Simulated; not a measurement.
**Simulated STM of Ni(110)-(1x3)-Cu surface alloy**

Wanted: filled- and empty-state images of Ni(110)-(1x3)-Cu surface alloy.

Program: an electronic-structure code. Level of theory: plane-wave DFT, PBE, built-in PAW, in the first sound run; inputs show where later runs differ. Results are calculated unless marked as measured.

This is a report of a sequence of runs, with most program output left out.

### 1. The starting structure

The cell holds 15 atoms: 14 Ni and 1 Cu. Its edges and angles: a = 10.560 Å, b = 2.489 Å, c = 22.406 Å, α = 90.0°, β = 90.0°, γ = 90.0°. Vacuum lies along c.

As a file:

```cif
data_structure
_symmetry_space_group_name_H-M 'P 1'
_symmetry_Int_Tables_number 1
_cell_length_a 10.5600
_cell_length_b 2.4890
_cell_length_c 22.4060
_cell_angle_alpha 90.000
_cell_angle_beta 90.000
_cell_angle_gamma 90.000
_cell_volume 588.92
loop_
_atom_site_label
_atom_site_type_symbol
_atom_site_fract_x
_atom_site_fract_y
_atom_site_fract_z
_atom_site_occupancy
Ni1 Ni 0.00000 0.00000 0.37936 1
Ni2 Ni 0.33333 0.00000 0.37936 1
Ni3 Ni 0.66667 0.00000 0.37936 1
Ni4 Ni 0.16667 0.50000 0.43491 1
Ni5 Ni 0.50000 0.50000 0.43491 1
Ni6 Ni 0.83333 0.50000 0.43491 1
Ni7 Ni 0.00000 0.00000 0.49045 1
Ni8 Ni 0.33333 0.00000 0.49045 1
Ni9 Ni 0.66667 0.00000 0.49045 1
Ni10 Ni 0.16667 0.50000 0.54599 1
Ni11 Ni 0.50000 0.50000 0.54599 1
Ni12 Ni 0.83333 0.50000 0.54599 1
Ni13 Ni 0.00000 0.00000 0.60154 1
Ni14 Ni 0.33333 0.00000 0.60154 1
Cu15 Cu 0.66667 0.00000 0.62064 1
```

### 2. Relaxing the slab

The structure is relaxed first, because levels and dipoles at a surface follow the positions of the outer atoms.

input.yaml reads:

```yaml
crystal:
  lattice:
    - [10.56, 0.0, 0.0]
    - [0.0, 2.4890158698, 0.0]
    - [0.0, 0.0, 22.4060317396]
  atoms:
    - { symbol: Ni, position: [0.0, 0.0, 0.3793621333], spin: 0.7 }
    - { symbol: Ni, position: [0.33333333, 0.0, 0.3793621333], spin: 0.7 }
    - { symbol: Ni, position: [0.66666667, 0.0, 0.3793621333], spin: 0.7 }
    - { symbol: Ni, position: [0.16666667, 0.5, 0.4349055669], spin: 0.7 }
    - { symbol: Ni, position: [0.5, 0.5, 0.4349055669], spin: 0.7 }
    - { symbol: Ni, position: [0.83333333, 0.5, 0.4349055669], spin: 0.7 }
    - { symbol: Ni, position: [0.0, 0.0, 0.4904490004], spin: 0.7 }
    - { symbol: Ni, position: [0.33333333, 0.0, 0.4904490004], spin: 0.7 }
    - { symbol: Ni, position: [0.66666667, 0.0, 0.4904490004], spin: 0.7 }
    - { symbol: Ni, position: [0.16666667, 0.5, 0.545992434], spin: 0.7 }
    - { symbol: Ni, position: [0.5, 0.5, 0.545992434], spin: 0.7 }
    - { symbol: Ni, position: [0.83333333, 0.5, 0.545992434], spin: 0.7 }
    - { symbol: Ni, position: [0.0, 0.0, 0.6015358675], spin: 0.7 }
    - { symbol: Ni, position: [0.33333333, 0.0, 0.6015358675], spin: 0.7 }
    - { symbol: Cu, position: [0.66666667, 0.0, 0.6206378667] }
magnetization:
  spin_polarized: true
kpoints:
  mp_grid: { grid: [3, 11, 1] }
hamiltonian:
  xc: pbe
scf:
  occupations: { method: fermi_dirac, width: 0.1 }
  convergence: { dr2_threshold: 1.0e-08 }
efield:
  axis: 3
  dipole_correction: true
  ramp_position: 0.97
  ramp_width: 0.06
relax:
  f_tol: 0.015
  max_steps: 90
  constraints: [{ sites: [0, 1, 2, 3, 4, 5] }]
output:
  write_potential: true
  write_density: true
  volumetric_format: npy
```

On the command line:

```console
dft run input.yaml --threads 8 --pin off --max-ram 12288MiB --backend cpu --events-out ev --progress --plain --runs-dir out
```

The job ended after 8.3 min (8 threads of Arm Neoverse V2, shared host; peak memory 4.4 GiB).

The steps of the relaxation:

```
step  energy less that of the first step (eV)  largest force component (eV/Å)
   1                                   0.0000                          1.2738
   2                                  -0.2794                          0.8753
   3                                  -0.4310                          0.1970
   4                                  -0.4303                          0.2874
   5                                  -0.4395                          0.0531
   6                                  -0.4412                          0.0045
```

Relaxation step 4 was tried and not accepted.

The run keeps the 4 symmetry operations that it works with, so distortions that break them were not tested.

The atoms that moved most (Å):

```
atom      dx     dy      dz  length
Cu15   0.000  0.000  -0.441   0.441
Ni14   0.007  0.000  -0.115   0.115
Ni13  -0.007  0.000  -0.115   0.115
Ni10   0.000  0.000   0.039   0.039
 Ni9   0.000  0.000  -0.038   0.038
 Ni7   0.000  0.000  -0.032   0.032
 Ni8   0.000  0.000  -0.032   0.032
Ni11   0.001  0.000   0.021   0.021
```

Final coordinates:

```cif
data_structure
_symmetry_space_group_name_H-M 'P 1'
_symmetry_Int_Tables_number 1
_cell_length_a 10.5600
_cell_length_b 2.4890
_cell_length_c 22.4060
_cell_angle_alpha 90.000
_cell_angle_beta 90.000
_cell_angle_gamma 90.000
_cell_volume 588.92
loop_
_atom_site_label
_atom_site_type_symbol
_atom_site_fract_x
_atom_site_fract_y
_atom_site_fract_z
_atom_site_occupancy
Ni1 Ni 0.00000 0.00000 0.37936 1
Ni2 Ni 0.33333 0.00000 0.37936 1
Ni3 Ni 0.66667 0.00000 0.37936 1
Ni4 Ni 0.16667 0.50000 0.43491 1
Ni5 Ni 0.50000 0.50000 0.43491 1
Ni6 Ni 0.83333 0.50000 0.43491 1
Ni7 Ni 0.00002 0.00000 0.48904 1
Ni8 Ni 0.33331 0.00000 0.48904 1
Ni9 Ni 0.66667 0.00000 0.48875 1
Ni10 Ni 0.16667 0.50000 0.54774 1
Ni11 Ni 0.50011 0.50000 0.54692 1
Ni12 Ni 0.83323 0.50000 0.54692 1
Ni13 Ni 0.99935 0.00000 0.59640 1
Ni14 Ni 0.33398 0.00000 0.59640 1
Cu15 Cu 0.66667 0.00000 0.60097 1
```

This step gave:

```yaml
energy_at_zero_smearing: -88373.8931 eV
total_moment: 9.488 μB
work_function_upper_face: 4.577 eV
work_function_lower_face: 4.501 eV
dipole_along_the_normal: -0.01105 e·Å
step_between_the_vacuum_levels: 0.07609 eV
```

Site moment by atom:

```
atom  site moment (μB)
 Ni1             0.794
 Ni2             0.794
 Ni3             0.816
 Ni4             0.680
 Ni5             0.673
 Ni6             0.673
 Ni7             0.706
 Ni8             0.706
 Ni9             0.662
Ni10             0.674
Ni11             0.569
Ni12             0.569
Ni13             0.794
Ni14             0.794
Cu15             0.024
```

The relaxation took 6 steps and lowered the energy by 0.44 eV; the largest force on the free atoms ends at 0.0045 eV/Å.

The work function of the upper face is 4.58 eV.

### 3. Band densities for the images

This step: plane-wave DFT, PBE, built-in PAW; Tersoff-Hamann images.

In the Tersoff-Hamann model the current follows the density of the states between the Fermi level and the bias, at the tip's place. That density is a faint tail, so the mesh is dense, empty bands are added and converged tightly, and narrow windows give the spectrum.

input.yaml reads:

```yaml
crystal:
  lattice:
    - [10.56, 0.0, 0.0]
    - [0.0, 2.4890158698, 0.0]
    - [0.0, 0.0, 22.4060317396]
  atoms:
    - { symbol: Ni, position: [1.7e-09, 0.0, 0.3793621333], spin: 0.7 }
    - { symbol: Ni, position: [0.3333333317, 0.0, 0.3793621333], spin: 0.7 }
    - { symbol: Ni, position: [0.6666666667, 0.0, 0.3793621333], spin: 0.7 }
    - { symbol: Ni, position: [0.1666666667, 0.5, 0.4349055669], spin: 0.7 }
    - { symbol: Ni, position: [0.5000000017, 0.5, 0.4349055669], spin: 0.7 }
    - { symbol: Ni, position: [0.8333333317, 0.5, 0.4349055669], spin: 0.7 }
    - { symbol: Ni, position: [2.20806e-05, 0.0, 0.4890402771], spin: 0.7 }
    - { symbol: Ni, position: [0.3333112527, 0.0, 0.4890402771], spin: 0.7 }
    - { symbol: Ni, position: [0.6666666667, 0.0, 0.488752473], spin: 0.7 }
    - { symbol: Ni, position: [0.1666666667, 0.5, 0.5477400797], spin: 0.7 }
    - { symbol: Ni, position: [0.5001081099, 0.5, 0.5469204606], spin: 0.7 }
    - { symbol: Ni, position: [0.8332252234, 0.5, 0.5469204606], spin: 0.7 }
    - { symbol: Ni, position: [-0.0006472102, 0.0, 0.5963961686], spin: 0.7 }
    - { symbol: Ni, position: [0.3339805436, 0.0, 0.5963961686], spin: 0.7 }
    - { symbol: Cu, position: [0.6666666667, 0.0, 0.600971314] }
magnetization:
  spin_polarized: true
kpoints:
  mp_grid: { grid: [6, 24, 1] }
hamiltonian:
  xc: pbe
scf:
  occupations: { method: fermi_dirac, width: 0.05 }
  convergence: { dr2_threshold: 1.0e-09 }
  n_extra_bands: 30
efield:
  axis: 3
  dipole_correction: true
  ramp_position: 0.97
  ramp_width: 0.06
output:
  band_densities:
    - { e_range: [-0.3, 0] }
    - { e_range: [-1.0, 0] }
    - { e_range: [-2.0, 0] }
    - { e_range: [0, 0.3] }
    - { e_range: [0, 1.0] }
    - { e_range: [0, 2.0] }
    - { e_range: [-2.0, -1.8] }
    - { e_range: [-1.8, -1.6] }
    - { e_range: [-1.6, -1.4] }
    - { e_range: [-1.4, -1.2] }
    - { e_range: [-1.2, -1.0] }
    - { e_range: [-1.0, -0.8] }
    - { e_range: [-0.8, -0.6] }
    - { e_range: [-0.6, -0.4] }
    - { e_range: [-0.4, -0.2] }
    - { e_range: [-0.2, 0.0] }
    - { e_range: [0.0, 0.2] }
    - { e_range: [0.2, 0.4] }
    - { e_range: [0.4, 0.6] }
    - { e_range: [0.6, 0.8] }
    - { e_range: [0.8, 1.0] }
    - { e_range: [1.0, 1.2] }
    - { e_range: [1.2, 1.4] }
    - { e_range: [1.4, 1.6] }
    - { e_range: [1.6, 1.8] }
    - { e_range: [1.8, 2.0] }
  band_residual_tolerance: 0.0001
  dos: { projected: true, e_range: [-5, 4] }
  write_potential: true
  write_density: true
  volumetric_format: npy
```

It took 9.5 min on 8 threads; peak memory 7.9 GiB.

Numbers from this step:

```
energy at zero smearing        : -88373.8894 eV
total moment                   : 9.788 μB
work function, upper face      : 4.574 eV
work function, lower face      : 4.486 eV
dipole along the normal        : -0.01273 e·Å
decay constant at -0.3 V       : 1.188 Å⁻¹
decay constant at -1 V         : 1.194 Å⁻¹
decay constant at -2 V         : 1.225 Å⁻¹
decay constant at +0.3 V       : 1.106 Å⁻¹
decay constant at +1 V         : 1.130 Å⁻¹
decay constant at +2 V         : 0.9347 Å⁻¹
step between the vacuum levels : 0.08766 eV
```

Tip height over the top atom over a1 and a2. Constant current at the density 2.636e-04 e/Å^3, sample bias +0.3 V.

Ten even steps from '0' (2.29 Å) to '9' (2.67 Å):
```
996323699963114666411369
996323699963114666411369
986323689863013565310368
986313689863013565310368
986313689852013565310258
885313588852013565310258
875212578752003555300257
875212578752003555300257
875212578752003555300257
875212578752003555300257
875212578752003555300257
885313588852013565310258
986313689852013565310258
986313689863013565310368
986323689863013565310368
996323699963114666411369
996323699963114666411369
996323699963114666411369
```
Columns: a1 from 0 to 0.958; rows upwards: a2 from 0 to 0.944.

Tip height over the top atom over a1 and a2. Constant current at the density 2.202e-04 e/Å^3, sample bias +0.3 V, tip polarisation 0.4 along the up spin.

Ten even steps from '0' (2.31 Å) to '9' (2.65 Å):
```
996323699963124777421369
986323689863124676421368
986313689862024676420268
986313689852014676410258
985212589852014676410258
875212578752013666310257
875212578752013565310257
875212578751013565310157
875202578741013565310147
875212578751013565310157
875212578752013565310257
875212578752013666310257
985212589852014676410258
986313689852014676410258
986313689862024676420268
986323689863124676421368
996323699963124777421369
996323699963124777421369
```
Columns: a1 from 0 to 0.958; rows upwards: a2 from 0 to 0.944.

Tip height over the top atom over a1 and a2. Constant current at the density 1.096e-03 e/Å^3, sample bias -2 V.

Values in Å, 12 rows by 16 columns, each cell a mean:
```
2.58 2.51 2.37 2.37 2.51 2.58 2.54 2.44 2.40 2.51 2.63 2.63 2.51 2.40 2.44 2.54
2.58 2.50 2.36 2.36 2.50 2.58 2.54 2.43 2.39 2.50 2.63 2.63 2.50 2.39 2.43 2.54
2.57 2.50 2.36 2.36 2.50 2.57 2.53 2.43 2.38 2.49 2.62 2.62 2.49 2.38 2.43 2.53
2.57 2.50 2.35 2.35 2.50 2.57 2.53 2.42 2.38 2.48 2.61 2.61 2.48 2.38 2.42 2.53
2.57 2.49 2.35 2.35 2.49 2.57 2.53 2.42 2.37 2.47 2.60 2.60 2.47 2.37 2.42 2.53
2.56 2.49 2.35 2.35 2.49 2.56 2.53 2.42 2.37 2.47 2.59 2.59 2.47 2.37 2.42 2.53
2.57 2.49 2.35 2.35 2.49 2.57 2.53 2.42 2.37 2.47 2.60 2.60 2.47 2.37 2.42 2.53
2.57 2.50 2.35 2.35 2.50 2.57 2.53 2.42 2.37 2.48 2.60 2.60 2.48 2.37 2.42 2.53
2.57 2.50 2.36 2.36 2.50 2.57 2.53 2.43 2.38 2.49 2.61 2.61 2.49 2.38 2.43 2.53
2.57 2.50 2.36 2.36 2.50 2.57 2.54 2.43 2.39 2.50 2.62 2.62 2.50 2.39 2.43 2.54
2.58 2.51 2.37 2.37 2.51 2.58 2.54 2.44 2.40 2.51 2.63 2.63 2.51 2.40 2.44 2.54
2.58 2.51 2.37 2.37 2.51 2.58 2.54 2.44 2.40 2.51 2.64 2.64 2.51 2.40 2.44 2.54
```
Columns: a1 from 0 to 0.958; rows upwards: a2 from 0 to 0.944.

Tip height over the top atom over a1 and a2. Constant current at the density 2.889e-05 e/Å^3, sample bias -2 V.

Ten even steps from '0' (3.93 Å) to '9' (4.08 Å):
```
543101345542247999742245
543101345542247999742245
543101345542247999742245
543101345532246999642235
543101345532246898642235
543101345532246898642235
543000345532246898642235
543000345532246898642235
543000345532246898642235
543000345532246898642235
543000345532246898642235
543101345532246898642235
543101345532246898642235
543101345532246999642235
543101345542247999742245
543101345542247999742245
543101345542247999742245
543101345542247999742245
```
Columns: a1 from 0 to 0.958; rows upwards: a2 from 0 to 0.944.

Density over a1 and a2. Constant height 4 Å over the top atom, sample bias +2 V, tip polarisation 0.4 along the up spin.

Values in units of 1e-4 e/Å³, 12 rows by 16 columns, each cell a mean:
```
1.5 1.5 1.4 1.4 1.5 1.5 1.5 1.5 1.5 1.7 1.9 1.9 1.7 1.5 1.5 1.5
1.5 1.5 1.4 1.4 1.5 1.5 1.5 1.5 1.5 1.7 1.9 1.9 1.7 1.5 1.5 1.5
1.5 1.5 1.4 1.4 1.5 1.5 1.5 1.5 1.5 1.7 1.9 1.9 1.7 1.5 1.5 1.5
1.5 1.5 1.4 1.4 1.5 1.5 1.5 1.5 1.5 1.7 1.9 1.9 1.7 1.5 1.5 1.5
1.5 1.5 1.4 1.4 1.5 1.5 1.5 1.5 1.5 1.7 1.9 1.9 1.7 1.5 1.5 1.5
1.5 1.5 1.4 1.4 1.5 1.5 1.5 1.5 1.5 1.7 1.9 1.9 1.7 1.5 1.5 1.5
1.5 1.5 1.4 1.4 1.5 1.5 1.5 1.5 1.5 1.7 1.9 1.9 1.7 1.5 1.5 1.5
1.5 1.5 1.4 1.4 1.5 1.5 1.5 1.5 1.5 1.7 1.9 1.9 1.7 1.5 1.5 1.5
1.5 1.5 1.4 1.4 1.5 1.5 1.5 1.5 1.5 1.7 1.9 1.9 1.7 1.5 1.5 1.5
1.5 1.5 1.4 1.4 1.5 1.5 1.5 1.5 1.5 1.7 1.9 1.9 1.7 1.5 1.5 1.5
1.5 1.5 1.4 1.4 1.5 1.5 1.5 1.5 1.5 1.7 1.9 1.9 1.7 1.5 1.5 1.5
1.5 1.5 1.4 1.4 1.5 1.5 1.5 1.5 1.5 1.7 1.9 1.9 1.7 1.5 1.5 1.5
```
Columns: a1 from 0 to 0.958; rows upwards: a2 from 0 to 0.944.

Local density of states 4 A over the top atom against energy, zero at the Fermi level; values in e/(Å³ eV):

```
energy (eV)  mean over the cell  over Cu (atom 15)  over Ni (atom 13)
      -1.90              3.3e-6             5.3e-6             2.4e-6
      -1.70              5.3e-6             7.2e-6             4.7e-6
      -1.50              5.7e-6             5.1e-6             6.4e-6
      -1.30              1.4e-5             1.9e-5             1.3e-5
      -1.10              9.9e-6             1.4e-5             9.7e-6
      -0.90              1.4e-5             2.0e-5             1.5e-5
      -0.70              2.8e-5             3.8e-5             2.6e-5
      -0.50              2.5e-5             2.7e-5             2.7e-5
      -0.30              2.2e-5             2.1e-5             2.7e-5
      -0.10              1.7e-5             1.9e-5             1.9e-5
       0.10              3.6e-5             3.6e-5             4.1e-5
       0.30              3.5e-5             3.0e-5             4.5e-5
       0.50              2.4e-5             2.3e-5             2.8e-5
       0.70              1.7e-5             2.0e-5             1.8e-5
       0.90              1.7e-5             1.9e-5             1.9e-5
       1.10              1.3e-5             1.5e-5             1.4e-5
       1.30              1.2e-4             1.6e-4             1.0e-4
       1.50              1.7e-4             2.2e-4             1.6e-4
       1.70              1.7e-4             2.3e-4             1.6e-4
       1.90              1.9e-4             2.1e-4             1.9e-4
```

Spin polarisation of the vacuum states at 4 A against energy, zero at the Fermi level:

```
energy (eV)  mean over the cell  over Cu (atom 15)  over Ni (atom 13)
      -1.90               0.188             -0.101              0.486
      -1.70               0.545              0.696              0.578
      -1.50              0.0465             -0.243              0.210
      -1.30               0.223              0.225              0.239
      -1.10               0.296              0.157              0.476
      -0.90              0.0294             -0.134              0.280
      -0.70             -0.0343             -0.114             0.0582
      -0.50               0.261             0.0844              0.345
      -0.30               0.253              0.441              0.150
      -0.10              0.0432             0.0103             0.0265
       0.10              -0.456             -0.380             -0.482
       0.30              -0.631             -0.472             -0.691
       0.50              -0.431             -0.293             -0.519
       0.70              -0.360             -0.387             -0.352
       0.90              -0.181            -0.0758             -0.256
       1.10              -0.409             -0.436             -0.423
       1.30               0.872              0.879              0.861
       1.50              0.0636             -0.111              0.195
       1.70              -0.311             -0.278             -0.298
       1.90             -0.0945             -0.169            -0.0385
```

States from -1 to 0 eV. Table of planar mean of the window's density by height over the top atom:

```
height over the top atom (Å)  planar mean of the window's density (e/Å³)
                        1.50                                     0.00697
                        1.75                                     0.00398
                        2.00                                     0.00225
                        2.25                                     0.00127
                        2.50                                      7.2e-4
                        2.75                                      4.0e-4
                        3.00                                      2.2e-4
                        3.25                                      1.3e-4
                        3.50                                      7.0e-5
                        3.75                                      3.8e-5
                        4.00                                      2.1e-5
                        4.25                                      1.2e-5
                        4.50                                      6.4e-6
                        4.75                                      3.5e-6
                        5.00                                      1.9e-6
                        5.25                                      1.0e-6
                        5.50                                      5.7e-7
                        5.75                                      3.1e-7
                        6.00                                      1.7e-7
                        6.25                                      9.2e-8
                        6.50                                      5.0e-8
                        6.75                                      2.7e-8
                        7.00                                      1.5e-8
```

Projected DOS per atom over height of the atomic layer and energy from the Fermi level. Layers: Ni3 Ni3 Ni3 Ni3 CuNi2 from below.

Ten even steps from '0' (0.13 states/eV) to '9' (4.13 states/eV), each cell a mean:
```
00000
00000
00000
00000
00000
00000
00000
00000
11111
44333
53343
98787
85566
85657
65457
56557
35345
24344
13432
12321
01210
00000
```
Columns: height of the atomic layer (Å) from 8.5 to 13.4 (not evenly spaced); rows upwards: energy from the Fermi level (eV) from -4.97 to 3.92.

Spin density in the ca plane at fractional y = 0.000, with atoms of Ni and Cu within 0.2 Å of it.

Values in e/Å³, 13 rows by 16 columns, each cell a mean:
```
0.0 0.0 0.1 0.4 0.0 0.4 0.1 0.1 0.4 0.0 0.0 0.0 0.0 0.0 0.0 0.0
0.0 0.0 0.0 0.0 0.0 0.0 0.0 0.0 0.0 0.0 0.0 0.0 0.0 0.0 0.0 0.0
0.0 0.0 0.0 0.0 0.0 0.0 0.0 0.0 0.0 0.0 0.0 0.0 0.0 0.0 0.0 0.0
0.0 0.0 0.1 0.3 0.0 0.3 0.1 0.0 0.0 0.0 0.0 0.0 0.0 0.0 0.0 0.0
0.0 0.0 0.2 1.0 0.0 0.9 0.2 0.0 0.0 0.0 0.0 0.0 0.0 0.0 0.0 0.0
0.0 0.0 0.0 0.0 0.0 0.0 0.0 0.0 0.0 0.0 0.0 0.0 0.0 0.0 0.0 0.0
0.0 0.0 0.0 0.0 0.0 0.0 0.0 0.0 0.0 0.0 0.0 0.0 0.0 0.0 0.0 0.0
0.0 0.0 0.0 0.1 0.0 0.1 0.0 0.0 0.1 0.0 0.0 0.0 0.0 0.0 0.0 0.0
0.0 0.0 0.2 1.1 0.0 1.1 0.3 0.3 1.0 0.0 0.0 0.0 0.0 0.0 0.0 0.0
0.0 0.0 0.0 0.1 0.0 0.1 0.0 0.0 0.1 0.0 0.0 0.0 0.0 0.0 0.0 0.0
0.0 0.0 0.0 0.0 0.0 0.0 0.0 0.0 0.0 0.0 0.0 0.0 0.0 0.0 0.0 0.0
0.0 0.0 0.0 0.0 0.0 0.0 0.0 0.0 0.0 0.0 0.0 0.0 0.0 0.0 0.0 0.0
0.0 0.0 0.2 0.8 0.0 0.8 0.2 0.2 0.7 0.0 0.0 0.0 0.0 0.0 0.0 0.0
```
Columns run along c (16.0 Å, from fractional 0.24 to 0.96 of the cell), rows up along a (10.6 Å). Atoms in or near the plane, at fractional coordinates: Ni at (0.38, 0.00), Ni at (0.38, 0.33), Ni at (0.38, 0.67), Ni at (0.49, 0.00), Ni at (0.49, 0.33), Ni at (0.49, 0.67), Ni at (0.60, 0.00), Ni at (0.60, 0.33), Cu at (0.60, 0.67).

(Part 1 of 2 ends here.)

[Logs are printed without paths, hosts, clocks, repeated set-up lines and the standing remarks that a program may print on its own settings, such as how far it seeks lower states.]

[Hosts, paths, dates, database ids (printed as entryN), source tags and the programs' standing remarks are cut or masked in the printed files.]
